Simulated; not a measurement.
# LiF (001) on Ag(100): work function and capacitance, part 6 of 6

Wanted: Δφ, ε and EOT of LiF (001) on Ag(100).

Plane-wave DFT, PBE-D3(BJ), built-in PAW.

So far, work function, upper face (eV): step 2 (the bare metal) 4.28; step 3 (6 atoms, units 1) 3.58; step 10 (8 atoms, units 2) 3.40; step 15 (10 atoms, units 3) 3.41; step 22 (14 atoms, units 5) 3.41.

### Step 23. Single point, 14 atoms, units 5, field 0.1 V/Å

Input file input.yaml:

```yaml
crystal:
  lattice:
    - [2.84964033, 0.0, 0.0]
    - [0.0, 2.84964033, 0.0]
    - [0.0, 0.0, 34.3889638078]
  atoms:
    - { symbol: Ag, position: [0.5, 0.5, 0.2617118693] }
    - { symbol: Ag, position: [0.0, 0.0, 0.3218858623] }
    - { symbol: Ag, position: [0.5, 0.5, 0.3823067865] }
    - { symbol: Ag, position: [0.0, 0.0, 0.442004146] }
    - { symbol: Li, position: [0.5, 0.5, 0.521851929] }
    - { symbol: F, position: [0.0, 0.0, 0.5214934275] }
    - { symbol: Li, position: [0.0, 0.0, 0.5795588985] }
    - { symbol: F, position: [0.5, 0.5, 0.5795670145] }
    - { symbol: Li, position: [0.5, 0.5, 0.6374625499] }
    - { symbol: F, position: [0.0, 0.0, 0.637532175] }
    - { symbol: Li, position: [0.0, 0.0, 0.6957110184] }
    - { symbol: F, position: [0.5, 0.5, 0.6954518272] }
    - { symbol: Li, position: [0.5, 0.5, 0.7525379162] }
    - { symbol: F, position: [0.0, 0.0, 0.7546962923] }
kpoints:
  mp_grid: { grid: [12, 12, 1] }
hamiltonian:
  xc: pbe
  dispersion: d3bj
scf:
  occupations: { method: fermi_dirac, width: 0.1 }
  convergence: { dr2_threshold: 1.0e-10 }
efield:
  axis: 3
  dipole_correction: true
  ramp_position: 0.97
  ramp_width: 0.06
  amplitude: 0.1
output:
  write_potential: true
  write_density: true
  volumetric_format: npy
```

On the command line:

```console
> dft run input.yaml --threads 4 --pin off --max-ram 12288MiB --backend cpu --events-out ev --progress --plain --runs-dir out
```

Numbers of over 12 decimals in the logs are rounded to 6 here.

What it wrote:

```text
[...]
Crystal: 14 atoms, lattice volume = 279.254 Å³
Basis set: ecut = 420 eV, 5471 PW (Γ)
Bands: 77, of which v1, the nominal top of the filled ones, is band 63 counted from 1 (62 counted from 0)
Symmetry: 8 space group operations
[...]
k-points: 28 of 144
[...]
k-point 0: bands = [... 59 lower, 0.8277, 0.9275, 0.9935, 0.9935, 1.2771, 3.7122, 5.1884, 7.1626, ... 10 higher]
  k-point 1: bands = [... 59 lower, 0.6819, 0.7517, 0.8769, 1.0169, 1.5992, 3.9199, 5.4777, 7.2867, ... 10 higher]
  k-point 2: bands = [... 59 lower, 0.6298, 0.6565, 0.8397, 1.0127, 2.1028, 4.4620, 6.2272, 7.6504, ... 10 higher]
  k-point 27: bands = [... 59 lower, 1.3754, 1.4506, 6.4152, 6.4152, 8.3069, 8.3069, 10.6725, 10.6725, ... 10 higher]
[key lines of the parts left out:]
SCF converged after 21 iterations
Free energy (F): -35445.401925 eV
Fermi energy:    3.915858 eV
Dipole field:    D = 0.066772 V/Å  (p = 0.103046 e·Å, saw-weighted, corrected)
```

It took 41 s on 4 threads of Arm Neoverse V1, shared host; peak memory 1.1 GiB; 2.6 min of CPU time.

The dipole is 0.103 e·Å.

### Step 24. Single point, 14 atoms, units 5, field -0.1 V/Å

Edit input.yaml of step 23 so:

```diff
@@ -33,3 +33,3 @@
   ramp_width: 0.06
-  amplitude: 0.1
+  amplitude: -0.1
 output:
```

What it wrote:

```text
[...]
Crystal: 14 atoms, lattice volume = 279.254 Å³
Basis set: ecut = 420 eV, 5471 PW (Γ)
Bands: 77, of which v1, the nominal top of the filled ones, is band 63 counted from 1 (62 counted from 0)
Symmetry: 8 space group operations
[...]
k-points: 28 of 144
[...]
k-point 0: bands = [... 59 lower, 1.1995, 1.3022, 1.3667, 1.3667, 1.6434, 4.0952, 5.5673, 6.2605, ... 10 higher]
  k-point 1: bands = [... 59 lower, 1.0543, 1.1239, 1.2511, 1.3903, 1.9676, 4.3023, 5.8595, 6.3847, ... 10 higher]
  k-point 2: bands = [... 59 lower, 0.9970, 1.0309, 1.2129, 1.3861, 2.4727, 4.8440, 6.6166, 6.7512, ... 10 higher]
  k-point 27: bands = [... 59 lower, 1.7437, 1.8278, 6.7877, 6.7877, 8.6789, 8.6789, 11.0447, 11.0447, ... 10 higher]
[key lines of the parts left out:]
SCF converged after 20 iterations
Free energy (F): -35445.394416 eV
Fermi energy:    4.289784 eV
Dipole field:    D = -0.018070 V/Å  (p = -0.027887 e·Å, saw-weighted, corrected)
```

Wall time 40 s (4 threads); peak memory 1.1 GiB; 2.6 min of CPU time.

The dipole is -0.0279 e·Å.

### Step 25. Relaxing in the field, 14 atoms, units 5, field 0.1 V/Å

The same pair of relaxations in the field for this thickness.

Edit input.yaml of step 24 so:

```diff
@@ -33,3 +33,7 @@
   ramp_width: 0.06
-  amplitude: -0.1
+  amplitude: 0.1
+relax:
+  f_tol: 0.001
+  max_steps: 60
+  constraints: [{ sites: [0, 1] }]
 output:
```

What it wrote:

```text
[...]
Crystal: 14 atoms, lattice volume = 279.254 Å³
Basis set: ecut = 420 eV, 5471 PW (Γ), exchange–correlation on 40×40×480 points (8 copies of the dense FFT grid, shifted against one another)
Bands: 77, of which v1, the nominal top of the filled ones, is band 63 counted from 1 (62 counted from 0)
Symmetry: 8 space group operations
[...]
k-points: 28 of 144
[...]
- { symbol: Li, position: [0.5, 0.5, 0.521801] }
    - { symbol: F, position: [0, 0.0, 0.521222] }
    - { symbol: Li, position: [0, 0.0, 0.579484] }
    - { symbol: F, position: [0.5, 0.5, 0.579313] }
    - { symbol: Li, position: [0.5, 0.5, 0.637396] }
    - { symbol: F, position: [0, 0.0, 0.637274] }
    - { symbol: Li, position: [0, 0.0, 0.695645] }
    - { symbol: F, position: [0.5, 0.5, 0.695203] }
    - { symbol: Li, position: [0.5, 0.5, 0.752480] }
    - { symbol: F, position: [0, 0.0, 0.754389] }
[key lines of the parts left out:]
SCF converged after 7 iterations
Free energy (F): -35445.402350 eV
Fermi energy:    4.061578 eV
Dipole field:    D = 0.078416 V/Å  (p = 0.121015 e·Å, saw-weighted, corrected)
```

Wall time 91 s (4 threads); peak memory 0.94 GiB.

The relaxation took 5 steps and lowered the energy by 9.0e-4 eV; the largest force on the free atoms ends at 7.2e-5 eV/Å.

The dipole is 0.121 e·Å.

### Step 26. Field on, atoms free, 14 atoms, units 5, field -0.1 V/Å

The opposite sign, again from the field-free geometry; the difference of the two cancels what relaxes without a field.

Edit input.yaml of step 25 so:

```diff
@@ -33,3 +33,3 @@
   ramp_width: 0.06
-  amplitude: 0.1
+  amplitude: -0.1
 relax:
```

What it wrote:

```text
[...]
Crystal: 14 atoms, lattice volume = 279.254 Å³
Basis set: ecut = 420 eV, 5471 PW (Γ), exchange–correlation on 40×40×480 points (8 copies of the dense FFT grid, shifted against one another)
Bands: 77, of which v1, the nominal top of the filled ones, is band 63 counted from 1 (62 counted from 0)
Symmetry: 8 space group operations
[...]
k-points: 28 of 144
[...]
- { symbol: Li, position: [0.5, 0.5, 0.521880] }
    - { symbol: F, position: [0, 0.0, 0.521746] }
    - { symbol: Li, position: [0, 0.0, 0.579611] }
    - { symbol: F, position: [0.5, 0.5, 0.579799] }
    - { symbol: Li, position: [0.5, 0.5, 0.637510] }
    - { symbol: F, position: [0, 0.0, 0.637769] }
    - { symbol: Li, position: [0, 0.0, 0.695765] }
    - { symbol: F, position: [0.5, 0.5, 0.695686] }
    - { symbol: Li, position: [0.5, 0.5, 0.752585] }
    - { symbol: F, position: [0, 0.0, 0.754996] }
[key lines of the parts left out:]
SCF converged after 7 iterations
Free energy (F): -35445.394850 eV
Fermi energy:    4.143235 eV
Dipole field:    D = -0.029807 V/Å  (p = -0.046000 e·Å, saw-weighted, corrected)
```

Wall time 80 s (4 threads); peak memory 0.93 GiB; 5.2 min of CPU time.

The relaxation took 4 steps and lowered the energy by 9.0e-4 eV; the largest force on the free atoms ends at 6.1e-4 eV/Å.

The dipole is -0.0460 e·Å.

### Step 27. Work function against thickness

This step: plane-wave DFT, PBE-D3(BJ), built-in PAW; work function against the film's thickness.

The runs are now put side by side.

Table of work function, upper face by units of the film:

```csv
units of the film,"work function, upper face (eV)"
0.00,4.28
1.00,3.58
2.00,3.40
3.00,3.41
5.00,3.41
```

Dipole along the normal against units of the film:

```csv
units of the film,dipole along the normal (e·Å)
0.00,-7.1e-5
1.00,0.0298
2.00,0.0377
3.00,0.0372
5.00,0.0375
```

### Step 28. The same run with other settings

This step: plane-wave DFT, PBE-D3(BJ), built-in PAW.

System of this step: 1 unit of LiF (001) on Ag(100). The cell holds 6 atoms: 4 Ag, 1 Li and 1 F. Cell: a = 2.850 Å, b = 2.850 Å, c = 26.329 Å, α = 90.0°, β = 90.0°, γ = 90.0°. Regions: metal, 4 atoms (4 Ag); film, 2 atoms (1 Li and 1 F). Vacuum lies along c.

An input spoilt on purpose, to show how the run answers: it repeats the earlier run at 0.1 V/Å, 1 unit with kpoints.mp_grid.kspacing to 0.3, and scf.max_iter set to 60.

Input file input.yaml:

```yaml
crystal:
  lattice:
    - [2.84964033, 0.0, 0.0]
    - [0.0, 2.84964033, 0.0]
    - [0.0, 0.0, 26.3289638078]
  atoms:
    - { symbol: Ag, position: [0.5, 0.5, 0.341828872] }
    - { symbol: Ag, position: [0.0, 0.0, 0.4204237337] }
    - { symbol: Ag, position: [0.5, 0.5, 0.4994126119] }
    - { symbol: Ag, position: [0.0, 0.0, 0.5775080401] }
    - { symbol: Li, position: [0.5, 0.5, 0.6794473933] }
    - { symbol: F, position: [0.0, 0.0, 0.682372497] }
kpoints:
  mp_grid: { grid: [12, 12, 1], kspacing: 0.3 }
hamiltonian:
  xc: pbe
  dispersion: d3bj
scf:
  occupations: { method: fermi_dirac, width: 0.1 }
  convergence: { dr2_threshold: 1.0e-10 }
  max_iter: 60
efield:
  axis: 3
  dipole_correction: true
  ramp_position: 0.97
  ramp_width: 0.06
  amplitude: 0.1
output:
  write_potential: true
  write_density: true
  volumetric_format: npy
```

What it wrote:

```text
Error: invalid value for `kpoints.mp_grid.kspacing`: mutually exclusive with `grid` — set one or the other
```

Elapsed: 0.06 s, on 4 threads; peak memory 0.074 GiB.

The program refused the input before any cycle.

The program's message: “Error: invalid value for `kpoints.mp_grid.kspacing`: mutually exclusive with `grid` — set one or the other”

The fault put into the input: a mesh and a spacing both set.

### Step 29. A changed input

Another changed input: it repeats the earlier run at 0.1 V/Å, 1 unit with scf.algorithm to direct_min and scf.mixing.preconditioner to ldos.

Edit input.yaml of step 28 so:

```diff
@@ -13,3 +13,3 @@
 kpoints:
-  mp_grid: { grid: [12, 12, 1], kspacing: 0.3 }
+  mp_grid: { grid: [12, 12, 1] }
 hamiltonian:
@@ -20,3 +20,4 @@
   convergence: { dr2_threshold: 1.0e-10 }
-  max_iter: 60
+  algorithm: direct_min
+  mixing: { preconditioner: ldos }
 efield:
```

What it wrote:

```text
[...]
Crystal: 6 atoms, lattice volume = 213.803 Å³
Basis set: ecut = 420 eV, 4195 PW (Γ)
Bands: 52, of which v1, the nominal top of the filled ones, is band 43 counted from 1 (42 counted from 0)
Symmetry: 8 space group operations
[...]
k-points: 28 of 144
[...]
SCF iter  13: F=-31379.310602 eV  HF=-31379.310602 eV  |F-HF|=2.91e-11  |Δ(HF+E_count)|=  1.06e-10  Δρ=6.29e-9  dr2=7.42e-14  ethr=1.91e-12 (applied; sched 1.00e-12)  p=0.077 e·Å  D=6.54e-2 V/Å  ΔV_dip=-1.72 eV  dr2_dipole=1.03e-15  V_vac-E_F(+/−)=4.27/3.59 eV  ⟨swp⟩=2.0  Hψ=2677  notcnv=0
SCF 1 converged in 13 iterations: F = -31379.310602 eV  dr2 = 7.42e-14
[...]
SCF converged after 13 iterations
Stability not checked: this state was not tested for a lower state beside it, because a direct minimisation reached the state, and no test of it is asked (direct_minimisation; see scf.lower_state_search)
Free energy (F): -31379.310602 eV
[...]
Internal energy: -31379.270893 eV  (E = F + TS)
E sigma→0 (E₀):  -31379.290747 eV
Entropy (-TS):   -0.039709 eV (-6.618 meV/atom)
Fermi energy:    3.584123 eV
Dipole field:    D = 0.065424 V/Å  (p = 0.077302 e·Å, saw-weighted, corrected)
Work function:   not extracted (applied field tilts the vacuum); planar V_es + V_field profile in the machine report
[...]
--- Band table (eV; the first three rows and the last of 28) ---
  k-point 0: bands = [... 39 lower, 0.4996, 0.5978, 0.6646, 0.6646, 0.9600, 3.3714, 4.8237, 6.7447, ... 5 higher]
  k-point 1: bands = [... 39 lower, 0.3540, 0.4240, 0.5474, 0.6877, 1.2805, 3.5797, 5.1140, 6.8610, ... 5 higher]
  k-point 2: bands = [... 39 lower, 0.3198, 0.3277, 0.5112, 0.6831, 1.7838, 4.1234, 5.8644, 7.2052, ... 5 higher]
  k-point 27: bands = [... 39 lower, 1.0497, 1.1202, 6.0881, 6.0881, 7.9729, 7.9729, 10.3310, 10.3310, ... 5 higher]
```

The job ended after 65 s (4 threads; peak memory 0.95 GiB; 4.3 min of CPU time).

Numbers from this step:

| Property | Result |
| --- | --- |
| energy at zero smearing | -31379.2907 eV |
| dipole along the normal | 0.07730 e·Å |

```csv
quantity,this run,earlier run,difference
dipole along the normal (e·Å),0.07730,0.07730,-4.9e-7
```

The dipole moves by under 0.5 % or 5e-5 e·Å. The run took 13 SCF cycles against 14.

### Step 30. Outcome

```json
{"work function of the strained metal": "4.28 eV", "work function with 1 unit": "3.58 eV", "work function with 2 units": "3.40 eV", "work function with 3 units": "3.41 eV", "work function with 5 units": "3.41 eV", "vacuum-equivalent thickness, 3 units, atoms held": "2.03 Å", "vacuum-equivalent thickness, 3 units, atoms relaxed": "-0.524 Å"}
```

The thickest film changes the work function by -0.88 eV, to 3.41 eV; no ε of the film was obtained. The change is set by the first layers and then levels off. A fall is what compression of the metal's electron tail, or electrons passing from film to metal, would give. In some field runs the program warns of electrons in the vacuum, so the response of those films is left out. Film thickness counts from the metal's top layer to the film's top atom, and the fit includes the thinnest film, which has no interior. The metal is strained by -1.5 % against its tabulated lattice to fit the film, and one registry was run.

[Logs are printed without paths, hosts, clocks, repeated set-up lines and the standing remarks that a program may print on its own settings, such as how far it seeks lower states.]

[Hosts, paths, dates, database ids (printed as entryN), source tags and the programs' standing remarks are cut or masked in the printed files.]

[Maps of the electrostatic potential energy from the program leave out the sawtooth potential of an applied field or a dipole correction, so their vacuum need not be flat; planar profiles and work functions include it.]
